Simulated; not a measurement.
# Zr(0001) / 5.0 Å / 5 layers Hf(0001) / 4.5 Å / Zr(0001) under bias, part 2 of 2

Does scattering inside the middle film matter for Zr(0001) / 5.0 Å / 5 layers Hf(0001) / 4.5 Å / Zr(0001)?

unnamed code; plane-wave DFT, PBE, PAW files; density and current solved under bias between two reservoirs (Landauer), atoms on ideal sites; PAW set soft_1.

So far. Step 2 (With a voltage probe of 25 meV): The biased cycles converged, and the potential of a lead differs from one period to the next by at most 56 meV, more than the few hundredths of an eV wanted.

**3. Coherent transport alone**

The probe is taken away, which leaves coherent transport: elastic scattering and the film's resonances stay, the loss of phase and energy in the film goes, and states bound in the film are filled by rule, by the side they lie on.

Contents of input.yaml:

```yaml
crystal:
  lattice:
    - [3.232, 0.0, 0.0]
    - [-1.616, 2.798994105, 0.0]
    - [0.0, 0.0, 79.71884093]
  atoms:
    - { symbol: Zr, position: [0.3333333333, 0.6666666667, 0.0878086023] }
    - { symbol: Zr, position: [0.6666666667, 0.3333333333, 0.1200908077] }
    - { symbol: Zr, position: [0.3333333333, 0.6666666667, 0.1523730132] }
    - { symbol: Zr, position: [0.6666666667, 0.3333333333, 0.1846552186] }
    - { symbol: Zr, position: [0.3333333333, 0.6666666667, 0.2169374241] }
    - { symbol: Zr, position: [0.6666666667, 0.3333333333, 0.2492196295] }
    - { symbol: Zr, position: [0.3333333333, 0.6666666667, 0.2815018349] }
    - { symbol: Zr, position: [0.6666666667, 0.3333333333, 0.3137840404] }
    - { symbol: Zr, position: [0.3333333333, 0.6666666667, 0.3460662458] }
    - { symbol: Zr, position: [0.6666666667, 0.3333333333, 0.3783484512] }
    - { symbol: Hf, position: [0.3333333333, 0.6666666667, 0.4410688815] }
    - { symbol: Hf, position: [0.6666666667, 0.3333333333, 0.4721024515] }
    - { symbol: Hf, position: [0.3333333333, 0.6666666667, 0.5031360215] }
    - { symbol: Hf, position: [0.6666666667, 0.3333333333, 0.5341695915] }
    - { symbol: Hf, position: [0.3333333333, 0.6666666667, 0.5652031616] }
    - { symbol: Zr, position: [0.6666666667, 0.3333333333, 0.6216515488] }
    - { symbol: Zr, position: [0.3333333333, 0.6666666667, 0.6539337542] }
    - { symbol: Zr, position: [0.6666666667, 0.3333333333, 0.6862159596] }
    - { symbol: Zr, position: [0.3333333333, 0.6666666667, 0.7184981651] }
    - { symbol: Zr, position: [0.6666666667, 0.3333333333, 0.7507803705] }
    - { symbol: Zr, position: [0.3333333333, 0.6666666667, 0.7830625759] }
    - { symbol: Zr, position: [0.6666666667, 0.3333333333, 0.8153447814] }
    - { symbol: Zr, position: [0.3333333333, 0.6666666667, 0.8476269868] }
    - { symbol: Zr, position: [0.6666666667, 0.3333333333, 0.8799091923] }
    - { symbol: Zr, position: [0.3333333333, 0.6666666667, 0.9121913977] }
kpoints:
  mp_grid: { grid: [7, 7, 1] }
hamiltonian:
  xc: pbe
  pseudopotentials: { kind: paw, paw: { folder: soft_1 } }
scf:
  occupations: { method: fermi_dirac, width: 0.1 }
  max_iter: 80
output:
  current_voltage:
    leads: [[4, 6], [19, 21]]
    bias: [0.5]
    kmesh: [14, 14]
    de: 0.036
    electrode_ends: [9, 15]
  write_potential: true
  write_density: true
  volumetric_format: npy
```

Command:

```sh
dft run input.yaml --threads 4 --pin off --max-ram 15360MiB --backend cpu --events-out ev --progress --plain --runs-dir out
```

Numbers of over 12 decimals in the logs are rounded to 6 here.

Log:

```text
[...]
Crystal: 25 atoms, lattice volume = 721.164 Å³
Basis set: ecut = 420 eV, 14355 PW (Γ)
Bands: 222, of which v1, the nominal top of the filled ones, is band 185 counted from 1 (184 counted from 0)
Symmetry: 6 space group operations
[...]
k-points: 8 of 49 (time reversal used)
[...]
SCF iter   1: F=—  HF=-162294.886734 eV  |F-HF|=—  |Δ(HF+E_count)|=         —  Δρ=4.00e-2  dr2=1.59e3  ethr=3.10e-3  ⟨swp⟩=9.0  Hψ=6841  notcnv=0
[...]
SCF iter  13: F=-162283.525906 eV  HF=-162283.525906 eV  |F-HF|=7.82e-8  |Δ(HF+E_count)|=   4.09e-7  Δρ=1.68e-6  dr2=9.23e-8  ethr=2.70e-11  ⟨swp⟩=31.8  Hψ=14216  notcnv=0
SCF 1 converged in 13 iterations: F = -162283.525906 eV  dr2 = 9.23e-8
[...]
bias +0 V, iteration  1: dr2 2.98e-1 eV, mean Fermi level 11.0827 eV
bias +0 V, iteration  2: dr2 2.88e-3 eV, mean Fermi level 11.0837 eV
bias +0 V, iteration  3: dr2 4.39e-4 eV, mean Fermi level 11.0847 eV
bias +0 V, iteration  4: dr2 2.07e-4 eV, mean Fermi level 11.0851 eV
bias +0 V, iteration  5: dr2 1.00e-5 eV, mean Fermi level 11.0852 eV
bias +0 V, iteration  6: dr2 4.31e-6 eV, mean Fermi level 11.0853 eV
bias +0 V, iteration  7: dr2 5.29e-7 eV, mean Fermi level 11.0854 eV
bias +0 V, iteration  8: dr2 2.33e-8 eV, mean Fermi level 11.0855 eV
bias +0.5 V, iteration  1: dr2 1.08e3 eV, mean Fermi level 11.0532 eV
bias +0.5 V, iteration  2: dr2 1.64e2 eV, mean Fermi level 11.0907 eV
bias +0.5 V, iteration  3: dr2 7.15e0 eV, mean Fermi level 11.0907 eV
bias +0.5 V, iteration  4: dr2 1.40e-2 eV, mean Fermi level 11.0916 eV
bias +0.5 V, iteration  5: dr2 3.41e-3 eV, mean Fermi level 11.0921 eV
bias +0.5 V, iteration  6: dr2 1.27e-3 eV, mean Fermi level 11.0921 eV
bias +0.5 V, iteration  7: dr2 1.28e-4 eV, mean Fermi level 11.0922 eV
bias +0.5 V, iteration  8: dr2 3.13e-5 eV, mean Fermi level 11.0922 eV
bias +0.5 V, iteration  9: dr2 1.92e-6 eV, mean Fermi level 11.0922 eV
bias +0.5 V, iteration 10: dr2 2.36e-7 eV, mean Fermi level 11.0922 eV
bias +0.5 V, iteration 11: dr2 2.05e-8 eV, mean Fermi level 11.0922 eV
transmission: 146 of 1392 steps passed
transmission: 286 of 1392 steps passed
[...]
transmission: 1392 of 1392 steps passed
[...]
SCF converged after 13 iterations
Free energy (F): -162283.525906 eV
[...]
Internal energy: -162282.410528 eV  (E = F + TS)
E sigma→0 (E₀):  -162282.968217 eV
Entropy (-TS):   -1.115378 eV (-44.615 meV/atom)
Fermi energy:    11.088191 eV
[...]
--- Band table (eV; the first three rows and the last of 8) ---
  k-point 0: bands = [... 181 lower, 11.7934, 11.7937, 11.7937, 11.8544, 11.8655, 11.8655, 11.8677, 11.8682, ... 33 higher]
  k-point 1: bands = [... 181 lower, 11.2423, 11.3418, 11.3588, 11.3616, 11.4263, 11.4290, 11.4492, 11.5657, ... 33 higher]
  k-point 2: bands = [... 181 lower, 10.6237, 10.7657, 10.8511, 11.0328, 11.0329, 11.1567, 11.2109, 11.3581, ... 33 higher]
  k-point 7: bands = [... 181 lower, 10.4293, 10.7753, 10.8372, 10.8559, 10.8920, 10.9407, 10.9447, 10.9785, ... 33 higher]
--- Current–voltage curve ---
[...]
electrodes : end at 30.16 and 49.56 Å
  density    : 368 bands, filled at a thermal energy of 1.000e-1 eV; current at 300 K
[...]
At 0 V the conductance is 3.8406e-6 S, 4.2455e13 S/m².
  At 0.5 V, more electrons lie in bound states, which couple to no lead and are filled by their side, than have moved since 0 V: before a thin film that holds them the field can be low. See output.current_voltage.electrode_ends.
```

Wall time 13 min (4 threads of Arm Neoverse V1, shared host); peak memory 5.6 GiB; 47 min of CPU time.

This step gave:

* conductance at 0 V: 4.25e13 S/m²
* conductance at 0 V per cell: 0.04957 G₀
* current at 0.5 V: 8.44e-7 A
* voltage drop at 0.5 V: 0.4828 V
* I/V at the lowest positive bias, per cell: 0.02179 G₀

Cell area 9.046 Å². Current through one cell, I against bias:

```csv
bias (V),"current through one cell, I (μA)"
0.000,0
0.500,0.844
```

Curves for up to five of the biases; the window between the two Fermi levels is ±V/2. The transmission per spin, zone mean by energy, zero at the mean Fermi level; read off at these points:

```csv
energy (eV),0 V,0.5 V
-0.540,-,0.0541
-0.504,-,0.0517
-0.432,-,0.0532
-0.396,-,0.0438
-0.324,-,0.0142
-0.288,0.0319,0.0203
-0.216,0.0496,0.00765
-0.180,0.0254,0.0103
-0.144,0.0614,0.0244
-0.072,0.0484,0.0251
-0.036,0.0420,0.00492
0.000,0.0421,0.00425
0.036,0.0836,0.0362
0.072,0.0627,0.0322
0.144,0.0963,0.0207
0.180,0.144,0.0100
0.216,0.0807,0.0247
0.288,0.123,0.0553
0.324,-,0.0444
0.396,-,0.0224
0.432,-,0.0333
0.504,-,0.0851
0.540,-,0.0591
```

The open channels of the leads at 0 V, zone mean by energy, zero at the Fermi level:

```csv
energy (eV),channels left,channels right
-0.288,0.383,0.383
-0.252,0.383,0.383
-0.216,0.444,0.444
-0.180,0.490,0.490
-0.144,0.612,0.612
-0.108,0.490,0.490
-0.072,0.459,0.490
-0.036,0.490,0.490
0.000,0.551,0.551
0.036,0.704,0.704
0.072,0.832,0.837
0.108,0.837,0.837
0.144,1.02,1.02
0.180,1.14,1.14
0.216,1.33,1.33
0.252,1.27,1.27
0.288,1.23,1.23
```

Table of Hartree potential energy less that at 0 V, planar mean, 0.5 V by z:

z (Å), Hartree potential energy less that at 0 V, planar mean, 0.5 V (eV) and a bar from the least value:
```
        0      0.004 ###############
        2      0.114 #####################
        4      0.220 ############################
        6      0.262 ##############################
        8      0.257 ##############################
       10      0.256 ##############################
       12      0.257 ##############################
       14      0.256 ##############################
       16      0.255 ##############################
       18      0.253 #############################
       20      0.251 #############################
       22      0.249 #############################
       24      0.247 #############################
       26      0.244 #############################
       28      0.237 #############################
       30      0.248 #############################
       32      0.193 ##########################
       34      0.172 #########################
       36      0.047 #################
       38      0.044 #################
       40     -0.074 ##########
       42     -0.057 ###########
       44     -0.117 ########
       46     -0.212 ##
       48     -0.221 ##
       50     -0.230 #
       52     -0.233 #
       54     -0.234 #
       56     -0.234 #
       58     -0.234 #
       60     -0.234 #
       62     -0.240 #
       64     -0.242 
       66     -0.243 
       68     -0.243 
       70     -0.243 
       72     -0.244 
       74     -0.250 
       76     -0.196 ###
       78     -0.090 #########
```

The conductance at 0 V is 4.2e13 S/m², 7.5 % under the 4.6e13 S/m² of the last finished run.

**4. Results**

| Property | Result |
| --- | --- |
| conductance at 0 V, with the probe | 4.6e13 S/m² |
| current density at 0.5 V, with the probe | 2.04e13 A/m² |
| voltage drop at 0.5 V, with the probe | 0.457 V |

With the voltage probe the junction passes 2.0e13 A/m² at 0.5 V and has a conductance of 4.6e13 S/m² at 0 V. With 0.054 G0 per surface cell the junction lies between tunnelling and contact. 91.4 % of the bias falls between the cuts in the two leads at 0.5 V, the rest at the reservoirs. The leads' potential fails to repeat by up to 56 meV, more than the few hundredths of an eV wanted. On every other k-point the current with the probe differs by up to 4.6 % (at 0.5 V), a sign, though no proof, that the mesh serves. On every other k-point the current without the probe differs by up to 11 % (at 0.5 V), so the mesh isn't converged. There the estimate for unresolved edges and levels reaches 0.29 times the current. With the voltage probe the current at 0.5 V is 2.19 times that of coherent transport alone; a probe lets electrons enter the film and leave at another wavevector and energy, and it also changes the film's filling under bias. Spin-orbit coupling is left out, which matters for Hf. Hf(0001) is stretched by 1.1 % in plane to fit Zr(0001), at its own atomic volume.

[Logs are printed without paths, hosts, clocks, repeated set-up lines and the standing remarks that a program may print on its own settings, such as how far it seeks lower states.]

[Hosts, paths, dates, database ids (printed as entryN), source tags and the programs' standing remarks are cut or masked in the printed files.]
